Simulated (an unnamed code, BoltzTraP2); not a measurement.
# TiO2 (invented, CdI2 type): band edges, effective masses and transport, part 2 of 4

How do electrons and holes move in TiO2 (invented, CdI2 type)? Find the band edges, their curvature and the transport coefficients against doping.

unnamed code; DFT PBE+D4, scalar-relativistic, plane waves, PAW.

So far, gap on the ground-state mesh (eV): step 2 (a first look on a coarse mesh) 2.00; step 3 (relaxing cell and atoms) 2.55.

### Step 4. Relaxing the structure

Gaps and masses hang on the geometry, which is therefore relaxed at this level first.

Input file input.yaml:

```yaml
crystal:
  lattice:
    - [2.9764434343, 0.0, 0.0]
    - [-1.4882217172, 2.577675627, 0.0]
    - [0.0, 0.0, 4.6402031388]
  atoms:
    - { symbol: Ti, position: [0.0, 0.0, 0.0] }
    - { symbol: O, position: [0.3333333333, 0.6666666667, 0.2075909399] }
    - { symbol: O, position: [0.6666666667, 0.3333333333, 0.7924090601] }
kpoints:
  mp_grid: { grid: [9, 9, 6] }
hamiltonian:
  xc: pbe
  dispersion: d4
scf:
  occupations: { method: gaussian, width: 0.02 }
output:
  forces: true
  stress: true
  eigenvalues: true
  write_density: true
  write_potential: true
  elf: true
  volumetric_format: npy
relax:
  adjacent_minimum: "off"
  f_tol: 0.005
  max_steps: 80
  cell: { stress_tol: 0.05 }
```

Run with:

```console
dft run input.yaml --threads 2 --pin off --max-ram 5120MiB --backend cpu --events-out ev --progress --plain --runs-dir out
```

Numbers of over 12 decimals in the logs are rounded to 6 here.

The program printed:

```text
[...]
Crystal: 3 atoms, lattice volume = 35.601 Å³
Basis set: ecut = 420 eV, 687 PW (Γ), exchange–correlation on 40×40×64 points (8 copies of the dense FFT grid, shifted against one another)
Bands: 16, of which v1, the nominal top of the filled ones, is band 12 counted from 1 (11 counted from 0)
Symmetry: 12 space group operations
[...]
k-points: 62 of 486
[...]
SCF iter   1: F=—  HF=-3638.803050 eV  |F-HF|=—  |Δ(HF+E_count)|=         —  Δρ=4.72e-3  dr2=2.94e-3  ethr=1.77e-3  ⟨swp⟩=5.8  Hψ=5092  notcnv=0
[...]
SCF iter   7: F=-3638.803313 eV  HF=-3638.803313 eV  |F-HF|=1.11e-9  |Δ(HF+E_count)|=   4.24e-8  Δρ=4.14e-6  dr2=2.99e-9  ethr=1.52e-10  ⟨swp⟩=5.8  Hψ=5862  notcnv=0
SCF 1 converged in 7 iterations: F = -3638.803313 eV  dr2 = 2.99e-9
[...]
relax step   1: F+E_penalty+E_count = -3638.80331295 eV  Δ(F+E_penalty+E_count) = +0.000e0 eV  max|allowed force component| = 1.972e-3 eV/Å  Δτ_max = 0.0000 Å  P = +0.056 GPa  Ω = 35.601 Å³  (7 SCF iters, dr2 threshold 1.00e-7 eV, accepted)
Crystal: 3 atoms, lattice volume = 35.587 Å³
[...]
SCF iter   5: F=-3638.803383 eV  HF=-3638.803383 eV  |F-HF|=2.26e-10  |Δ(HF+E_count)|=   8.02e-9  Δρ=2.08e-6  dr2=1.30e-9  ethr=9.29e-11  ⟨swp⟩=7.9  Hψ=5334  notcnv=0
SCF 2 converged in 5 iterations: F = -3638.803383 eV  dr2 = 1.30e-9
relax step   2: F+E_penalty+E_count = -3638.80338340 eV  Δ(F+E_penalty+E_count) = -7.045e-5 eV  max|allowed force component| = 2.008e-3 eV/Å  Δτ_max = 0.0005 Å  P = +0.014 GPa  Ω = 35.587 Å³  energy of the carried Pulay correction = +6.314e-5 eV  (5 SCF iters, dr2 threshold 2.23e-8 eV, accepted)
[...]
SCF iter   5: F=-3638.803343 eV  HF=-3638.803343 eV  |F-HF|=3.64e-12  |Δ(HF+E_count)|=   2.67e-9  Δρ=2.34e-7  dr2=1.68e-11  ethr=1.00e-12  ⟨swp⟩=5.0  Hψ=4953  notcnv=0
SCF 3 converged in 5 iterations: F = -3638.803343 eV  dr2 = 1.68e-11
relax step   3: F+E_penalty+E_count = -3638.80334254 eV  Δ(F+E_penalty+E_count) = +4.085e-5 eV  max|allowed force component| = 2.012e-3 eV/Å  Δτ_max = 0.0000 Å  P = +0.011 GPa  Ω = 35.587 Å³  stress off target by 1.62e-2 GPa  SCF on the basis re-selected at this cell (its energy is not comparable with the rows above)  (5 SCF iters)
[...]
SCF converged after 5 iterations
Free energy (F): -3638.803343 eV
[...]
Internal energy: -3638.803343 eV  (E = F + TS)
E sigma→0 (E₀):  -3638.803343 eV
Fermi energy:    7.855968 eV
[...]
--- Forces (eV/Å), atoms counted from 1 ---
  atom   1  Ti     0.00000000     0.00000000     0.00000000
  atom   2  O     -0.00000000    -0.00000000     0.00201186
  atom   3  O      0.00000000     0.00000000    -0.00201186
  max |Σ_I F_I| component: 9.25e-18 eV/Å
--- Stress (GPa, compression-positive) ---
        0.016174       0.000000       0.000000
        0.000000       0.016174       0.000000
        0.000000       0.000000       0.001038
  P = ⅓ Tr σ = 0.0111 GPa (0.111 kbar)
--- Band table (eV; the first three rows and the last of 62) ---
  k-point 0: bands = [... 8 lower, 2.7213, 6.2320, 6.2320, 6.4059, 9.1443, 9.1443, 10.8372, 13.3366]
  k-point 1: bands = [... 8 lower, 2.7266, 6.1206, 6.2187, 6.2187, 9.1401, 9.1401, 10.8562, 13.3539]
  k-point 2: bands = [... 8 lower, 2.8519, 5.4946, 6.1921, 6.1921, 9.1316, 9.1316, 10.8845, 13.3887]
  k-point 61: bands = [... 8 lower, 3.7191, 5.0418, 5.0418, 5.1447, 9.4215, 10.4169, 10.4169, 12.8719]
--- Relaxed structure (2 steps of the walk, 2 accepted, 1 SCFs on fresh bases) ---
[...]
cell:  # Å, volume = 35.5872 Å³
    - [2.976999, 2.887292237421018e-11, 1.0987395150711636e-19]
    - [-1.488499, 2.578157, 0]
    - [1.7129082608574962e-19, 0, 4.636665]
  atoms:
    - { symbol: Ti, position: [0, 0, 0] }
    - { symbol: O, position: [0.333333, 0.666667, 0.207690] }
    - { symbol: O, position: [0.666667, 0.333333, 0.792310] }
```

Wall time 3.2 s (2 threads of Intel Xeon 6975P-C (Granite Rapids), shared host); peak memory 0.4 GiB; 5.2 s of CPU time.

Little changed from the start: no atom moved by 0.005 Å and no cell edge by 0.1 %.

Numbers from this step:

```yaml
pressure: 0.01113 GPa
volume_per_atom: 11.86 Å³
gap_on_the_ground_state_mesh: 2.543 eV
direct_gap_on_the_ground_state_mesh: 2.738 eV
```

Valence density in the ac plane at fractional y = 0.000, with atoms of Ti within 0.2 Å of it. It is the smooth field of the valence electrons, not physical close to the nuclei.

Ten even steps from '0' (0 e/Å³) to '9' (10 e/Å³):
```
986300000000368
764100000000146
331000000000013
100000000000000
000000000000000
000000000000000
000000000000000
000000000000000
000000000000000
000000000000000
000000000000000
000000000000000
000000000000000
000000000000000
000000000000000
000000000000000
000000000000000
000000000000000
000000000000000
100000000000000
331000000000013
764100000000146
986300000000368
997310000001379
```
Columns run along a (3.0 Å), rows up along c (4.6 Å). Atoms in or near the plane, at fractional coordinates: Ti at (0.00, 0.00).

Electrostatic potential energy in the ac plane at fractional y = 0.000, with atoms of Ti within 0.2 Å of it. With pseudopotentials it is smooth inside the atoms' cores, unlike the true potential.

Ten even steps from '0' (-32 eV) to '9' (14 eV):
```
000136788763100
000247888874200
012367888876321
234678888887643
566788898988766
778889999998887
888999999999988
999999999999999
999999999999999
999999999999999
999999999999999
999999999999999
999999999999999
999999999999999
999999999999999
999999999999999
888999999999988
778889999998887
566788989888766
234678888887643
012367888876321
000247888874200
000136788763100
000136788763100
```
Columns run along a (3.0 Å; values clipped at the 3rd and 97th percentile), rows up along c (4.6 Å). Atoms in or near the plane, at fractional coordinates: Ti at (0.00, 0.00).

ELF in the ac plane at fractional y = 0.000, with atoms of Ti within 0.2 Å of it. It is the smooth field of the valence electrons, not physical close to the nuclei.

Values, 21 rows by 15 columns, each cell a mean:
```
0.13 0.30 0.59 0.60 0.28 0.09 0.14 0.20 0.20 0.14 0.09 0.27 0.60 0.59 0.30
0.53 0.59 0.64 0.46 0.17 0.14 0.29 0.41 0.41 0.29 0.14 0.18 0.46 0.64 0.59
0.58 0.56 0.44 0.22 0.13 0.28 0.50 0.60 0.60 0.50 0.28 0.13 0.22 0.44 0.56
0.27 0.24 0.15 0.10 0.20 0.46 0.64 0.70 0.70 0.64 0.46 0.20 0.10 0.15 0.24
0.06 0.05 0.06 0.12 0.31 0.56 0.68 0.72 0.72 0.68 0.55 0.32 0.12 0.06 0.05
0.02 0.03 0.05 0.15 0.35 0.55 0.65 0.69 0.69 0.65 0.54 0.35 0.15 0.05 0.03
0.02 0.03 0.05 0.13 0.28 0.45 0.55 0.59 0.59 0.55 0.45 0.29 0.13 0.05 0.03
0.01 0.02 0.03 0.07 0.15 0.25 0.33 0.37 0.37 0.33 0.25 0.15 0.07 0.03 0.02
0.01 0.01 0.02 0.03 0.05 0.08 0.10 0.12 0.12 0.10 0.08 0.05 0.03 0.02 0.01
0.01 0.01 0.01 0.01 0.01 0.02 0.02 0.02 0.02 0.02 0.02 0.01 0.01 0.01 0.01
0.01 0.01 0.01 0.01 0.01 0.01 0.02 0.02 0.02 0.02 0.02 0.01 0.01 0.01 0.01
0.01 0.01 0.02 0.03 0.05 0.07 0.09 0.10 0.10 0.09 0.07 0.05 0.03 0.02 0.01
0.01 0.02 0.03 0.07 0.14 0.23 0.30 0.34 0.34 0.30 0.23 0.14 0.07 0.03 0.02
0.02 0.03 0.05 0.12 0.26 0.41 0.51 0.56 0.56 0.51 0.42 0.26 0.12 0.05 0.03
0.02 0.03 0.05 0.15 0.35 0.54 0.64 0.68 0.68 0.64 0.54 0.35 0.15 0.05 0.03
0.05 0.05 0.06 0.12 0.33 0.56 0.68 0.72 0.72 0.68 0.56 0.33 0.12 0.05 0.05
0.23 0.20 0.13 0.10 0.22 0.47 0.65 0.71 0.71 0.65 0.47 0.22 0.10 0.13 0.20
0.55 0.52 0.40 0.20 0.13 0.30 0.52 0.62 0.62 0.52 0.30 0.13 0.20 0.40 0.52
0.55 0.60 0.63 0.43 0.17 0.15 0.32 0.43 0.43 0.32 0.15 0.16 0.43 0.63 0.60
0.18 0.34 0.60 0.59 0.26 0.09 0.15 0.22 0.22 0.15 0.09 0.26 0.59 0.60 0.34
0.01 0.12 0.50 0.63 0.32 0.08 0.09 0.13 0.13 0.09 0.08 0.32 0.64 0.50 0.12
```
Columns run along a (3.0 Å), rows up along c (4.6 Å). Atoms in or near the plane, at fractional coordinates: Ti at (0.00, 0.00).

### Step 5. Tighter thresholds

The runs that follow take small differences, which need a base closer to rest than an ordinary relaxation gives.

Input file input.yaml:

```yaml
crystal:
  lattice:
    - [2.9769988087, 0.0, 0.0]
    - [-1.4884994044, 2.5781565954, 0.0]
    - [0.0, 0.0, 4.6366650279]
  atoms:
    - { symbol: Ti, position: [0.0, 0.0, 0.0] }
    - { symbol: O, position: [0.3333333333, 0.6666666667, 0.2076903963] }
    - { symbol: O, position: [0.6666666667, 0.3333333333, 0.7923096037] }
kpoints:
  mp_grid: { grid: [9, 9, 6] }
hamiltonian:
  xc: pbe
  dispersion: d4
scf:
  occupations: { method: fixed }
output:
  forces: true
  stress: true
  eigenvalues: true
relax:
  adjacent_minimum: "off"
  f_tol: 0.001
  max_steps: 60
  cell: { stress_tol: 0.01 }
```

The program printed:

```text
[...]
Crystal: 3 atoms, lattice volume = 35.587 Å³
Basis set: ecut = 420 eV, 687 PW (Γ), exchange–correlation on 40×40×64 points (8 copies of the dense FFT grid, shifted against one another)
Bands: 16, of which v1, the nominal top of the filled ones, is band 12 counted from 1 (11 counted from 0)
Symmetry: 12 space group operations
[...]
k-points: 62 of 486
[...]
--- Relaxed structure (4 steps of the walk, 4 accepted, 2 SCFs on fresh bases) ---
[...]
cell:  # Å, volume = 35.5672 Å³
    - [2.977053, 2.8868018124525966e-11, 0]
    - [-1.488527, 2.578204, 0]
    - [0, 0, 4.633893]
  atoms:
    - { symbol: Ti, position: [0, 0, 0] }
    - { symbol: O, position: [0.333333, 0.666667, 0.207822] }
    - { symbol: O, position: [0.666667, 0.333333, 0.792178] }
[key lines of the parts left out:]
SCF converged after 6 iterations
Free energy (F): -3638.803301 eV
Fermi energy:    6.593604 eV
P = ⅓ Tr σ = 0.0020 GPa (0.020 kbar)
```

It took 4.3 s on 2 threads; peak memory 0.4 GiB.

Little changed from the start: no atom moved by 0.005 Å and no cell edge by 0.1 %.

This step gave:

* pressure: 0.002003 GPa
* gap on the ground-state mesh: 2.542 eV
* direct gap on the ground-state mesh: 2.736 eV

### Step 6. Band mesh and path

A mesh of 18×18×10 points at fixed density shows where the extrema lie and feeds the interpolation.

Input file input.yaml:

```yaml
crystal:
  lattice:
    - [2.9770532342, 0.0, 0.0]
    - [-1.4885266171, 2.5782037292, 0.0]
    - [0.0, 0.0, 4.6338928988]
  atoms:
    - { symbol: Ti, position: [0.0, 0.0, 0.0] }
    - { symbol: O, position: [0.3333333333, 0.6666666667, 0.2078223908] }
    - { symbol: O, position: [0.6666666667, 0.3333333333, 0.7921776092] }
kpoints:
  mp_grid: { grid: [9, 9, 6] }
  band_path:
    path:
      - [[0.0, 0.0, 0.0], [0.5, 0.0, 0.0], [0.33333333, 0.33333333, 0.0], [0.0, 0.0, 0.0], [0.0, 0.0, 0.5], [0.5, 0.0, 0.5], [0.33333333, 0.33333333, 0.5], [0.0, 0.0, 0.5]]
      - [[0.5, 0.0, 0.5], [0.5, 0.0, 0.0]]
      - [[0.33333333, 0.33333333, 0.5], [0.33333333, 0.33333333, 0.0]]
    npoints: 8
hamiltonian:
  xc: pbe
  dispersion: d4
scf:
  occupations: { method: gaussian, width: 0.01 }
  n_extra_bands: 9
output:
  eigenvalues: true
  boltztrap: { nscf_kmesh: [18, 18, 10] }
checkpoint:
  read: start.run
  write: ck
  compress: false
  write_wavefunctions: false
  write_every: 100000
```

The program printed:

```text
Warning: checkpoint.read: basis.xc_grid differs: saved 2, current 1 (points along each axis for each point of the dense box; where the key is left out runs that use forces, runs that use the stress, dielectric runs by a finite field, finite-displacement phonons, runs of phonons.displacement_patterns under a GGA or a meta-GGA, phonons by method: dfpt, dielectric runs by the response, runs on support functions, runs on [...]
[...]
Crystal: 3 atoms, lattice volume = 35.567 Å³
Basis set: ecut = 420 eV, 687 PW (Γ)
Bands: 21, of which v1, the nominal top of the filled ones, is band 12 counted from 1 (11 counted from 0)
Symmetry: 12 space group operations
[...]
k-points: 62 of 486
[...]
SCF iter   1: F=—  HF=-3638.803387 eV  |F-HF|=—  |Δ(HF+E_count)|=         —  Δρ=1.87e-6  dr2=6.17e-10  ethr=4.78e-8  ⟨swp⟩=3.7  Hψ=9727  notcnv=0
eigensolver tolerance schedule: the retry pair's looser diagonalisation over-reported the residual by 18575.05 of it (diagonalisation noise at 0.40 of the residual, at the tolerance the schedule requests for it); recorded, not acted on — ethr = c·dr2/N_el stays at c = 1.0e-1
[...]
SCF iter   2: F=-3638.803387 eV  HF=-3638.803387 eV  |F-HF|=9.11e-10  |Δ(HF+E_count)|=   1.81e-8  Δρ=1.02e-6  dr2=3.01e-10  ethr=2.57e-12  ⟨swp⟩=5.0  Hψ=4009  notcnv=0
SCF 1 converged in 2 iterations: F = -3638.803387 eV  dr2 = 3.01e-10
[...]
NSCF: frozen V_eff on 75 k-points
[...]
SCF converged after 2 iterations
Free energy (F): -3638.803387 eV
[...]
Internal energy: -3638.803387 eV  (E = F + TS)
E sigma→0 (E₀):  -3638.803387 eV
Fermi energy:    7.864616 eV
[...]
--- Band table (eV; the first three rows and the last of 62) ---
  k-point 0: bands = [... 8 lower, 2.7300, 6.2406, 6.2406, 6.4168, 9.1526, 9.1526, 10.8451, 13.3442, ... 5 higher]
  k-point 1: bands = [... 8 lower, 2.7352, 6.1306, 6.2271, 6.2271, 9.1484, 9.1484, 10.8642, 13.3616, ... 5 higher]
  k-point 2: bands = [... 8 lower, 2.8609, 5.5028, 6.2004, 6.2004, 9.1399, 9.1399, 10.8925, 13.3966, ... 5 higher]
  k-point 61: bands = [... 8 lower, 3.7283, 5.0508, 5.0508, 5.1521, 9.4300, 10.4250, 10.4250, 12.8801, ... 5 higher]
```

Elapsed: 2.8 s, on 2 threads; peak memory 0.41 GiB.

This step gave:

* free energy: -3638.8034 eV
* energy per atom: -1212.9345 eV

The electronic bands at the labelled points (eV, zero at the Fermi level of the run; v1 is the highest filled band, c1 the lowest empty one):

| point | v4 | v3 | v2 | v1 | c1 | c2 | c3 | c4 |
| --- | --- | --- | --- | --- | --- | --- | --- | --- |
| Γ | -5.13 | -1.62 | -1.62 | -1.45 | 1.29 | 1.29 | 2.98 | 5.48 |
| halfway | -4.60 | -3.71 | -2.47 | -1.38 | 1.70 | 2.14 | 2.69 | 4.73 |
| M | -3.82 | -3.32 | -2.73 | -2.46 | 1.51 | 2.34 | 2.41 | 4.98 |
| halfway | -3.55 | -3.34 | -3.10 | -2.38 | 1.56 | 2.40 | 2.51 | 4.92 |
| K | -4.39 | -3.04 | -3.04 | -2.40 | 1.42 | 2.58 | 2.58 | 4.83 |
| halfway | -4.52 | -3.65 | -2.95 | -1.43 | 1.96 | 2.17 | 2.59 | 4.90 |
| Γ | -5.13 | -1.62 | -1.62 | -1.45 | 1.29 | 1.29 | 2.98 | 5.48 |
| halfway | -5.12 | -2.04 | -1.65 | -1.65 | 1.28 | 1.28 | 3.02 | 5.51 |
| A | -4.72 | -2.74 | -1.68 | -1.68 | 1.27 | 1.27 | 3.04 | 5.55 |
| halfway | -4.43 | -3.23 | -2.48 | -1.65 | 1.64 | 2.15 | 2.75 | 4.47 |
| L | -4.26 | -3.05 | -2.62 | -1.81 | 1.52 | 2.34 | 2.41 | 4.95 |
| halfway | -3.54 | -3.40 | -2.86 | -2.06 | 1.62 | 2.42 | 2.46 | 5.00 |
| H | -4.14 | -2.81 | -2.81 | -2.71 | 1.56 | 2.56 | 2.56 | 5.02 |
| halfway | -4.21 | -3.08 | -3.02 | -1.55 | 2.00 | 2.06 | 2.62 | 4.54 |
| A | -4.72 | -2.74 | -1.68 | -1.68 | 1.27 | 1.27 | 3.04 | 5.55 |
| jump to L | -4.26 | -3.05 | -2.62 | -1.81 | 1.52 | 2.34 | 2.41 | 4.95 |
| halfway | -4.08 | -3.16 | -2.67 | -2.11 | 1.52 | 2.34 | 2.41 | 4.97 |
| M | -3.82 | -3.32 | -2.73 | -2.46 | 1.51 | 2.34 | 2.41 | 4.98 |
| jump to H | -4.14 | -2.81 | -2.81 | -2.71 | 1.56 | 2.56 | 2.56 | 5.02 |
| halfway | -4.27 | -2.92 | -2.92 | -2.54 | 1.49 | 2.57 | 2.57 | 4.92 |
| K | -4.39 | -3.04 | -3.04 | -2.40 | 1.42 | 2.58 | 2.58 | 4.83 |

On this path the gap is indirect, 2.55 eV, with the valence top between K and Γ and the conduction bottom at A. The least direct gap is 2.74 eV.

### Step 7. Locating the extrema

An extremum need not lie on a mesh point. Small steps around each candidate give slope and curvature, and a Newton step moves towards the true extremum.

input.yaml, the sections that differ from step 6:

```yaml
kpoints:
  mp_grid: { grid: [9, 9, 6] }
output:
  eigenvalues: true
  eigenstates:
    kpoints:
      - [0.111111111, 0.111111111, 0.0]
      - [0.143186126, 0.095073604, 0.0]
      - [0.111111111, 0.138888889, 0.0]
      - [0.111111111, 0.111111111, 0.049925941]
      - [0.133791572, 0.119412736, 0.0]
      - [0.133791572, 0.080129026, 0.0]
      - [0.133791572, 0.099770881, 0.035302971]
      - [0.133791572, 0.099770881, -0.035302971]
      - [0.111111111, 0.130752966, 0.035302971]
      - [0.111111111, 0.130752966, -0.035302971]
      - [0.079036096, 0.127148619, 0.0]
      - [0.111111111, 0.083333333, 0.0]
      - [0.111111111, 0.111111111, -0.049925941]
      - [0.088430651, 0.102809486, 0.0]
      - [0.088430651, 0.142093196, 0.0]
      - [0.088430651, 0.122451341, -0.035302971]
      - [0.088430651, 0.122451341, 0.035302971]
      - [0.111111111, 0.091469256, -0.035302971]
      - [0.111111111, 0.091469256, 0.035302971]
# crystal, hamiltonian, scf, checkpoint: as in step 6
```

The program printed:

```text
[...]
Crystal: 3 atoms, lattice volume = 35.567 Å³
Basis set: ecut = 420 eV, 687 PW (Γ)
Bands: 21, of which v1, the nominal top of the filled ones, is band 12 counted from 1 (11 counted from 0)
Symmetry: 12 space group operations
[...]
k-points: 62 of 486
[...]
SCF iter   2: F=-3638.803387 eV  HF=-3638.803387 eV  |F-HF|=9.11e-10  |Δ(HF+E_count)|=   1.81e-8  Δρ=1.02e-6  dr2=3.01e-10  ethr=2.57e-12  ⟨swp⟩=5.0  Hψ=4009  notcnv=0
SCF 1 converged in 2 iterations: F = -3638.803387 eV  dr2 = 3.01e-10
[...]
SCF converged after 2 iterations
Free energy (F): -3638.803387 eV
[...]
Internal energy: -3638.803387 eV  (E = F + TS)
E sigma→0 (E₀):  -3638.803387 eV
Fermi energy:    7.864616 eV
[...]
--- Band table (eV; the first three rows and the last of 62) ---
  k-point 0: bands = [... 8 lower, 2.7300, 6.2406, 6.2406, 6.4168, 9.1526, 9.1526, 10.8451, 13.3442, ... 5 higher]
  k-point 1: bands = [... 8 lower, 2.7352, 6.1306, 6.2271, 6.2271, 9.1484, 9.1484, 10.8642, 13.3616, ... 5 higher]
  k-point 2: bands = [... 8 lower, 2.8609, 5.5028, 6.2004, 6.2004, 9.1399, 9.1399, 10.8925, 13.3966, ... 5 higher]
  k-point 61: bands = [... 8 lower, 3.7283, 5.0508, 5.0508, 5.1521, 9.4300, 10.4250, 10.4250, 12.8801, ... 5 higher]
```

Wall time 0.79 s (2 threads); peak memory 0.37 GiB; 1.4 s of CPU time.

(Part 2 of 4 ends here.)

[Launcher and loader lines and one remark on files are left out of these logs.]

[Logs are printed without paths, hosts, clocks, repeated set-up lines and the standing remarks that a program may print on its own settings, such as how far it seeks lower states.]

[Hosts, paths, dates, database ids (printed as entryN), source tags and the programs' standing remarks are cut or masked in the printed files.]
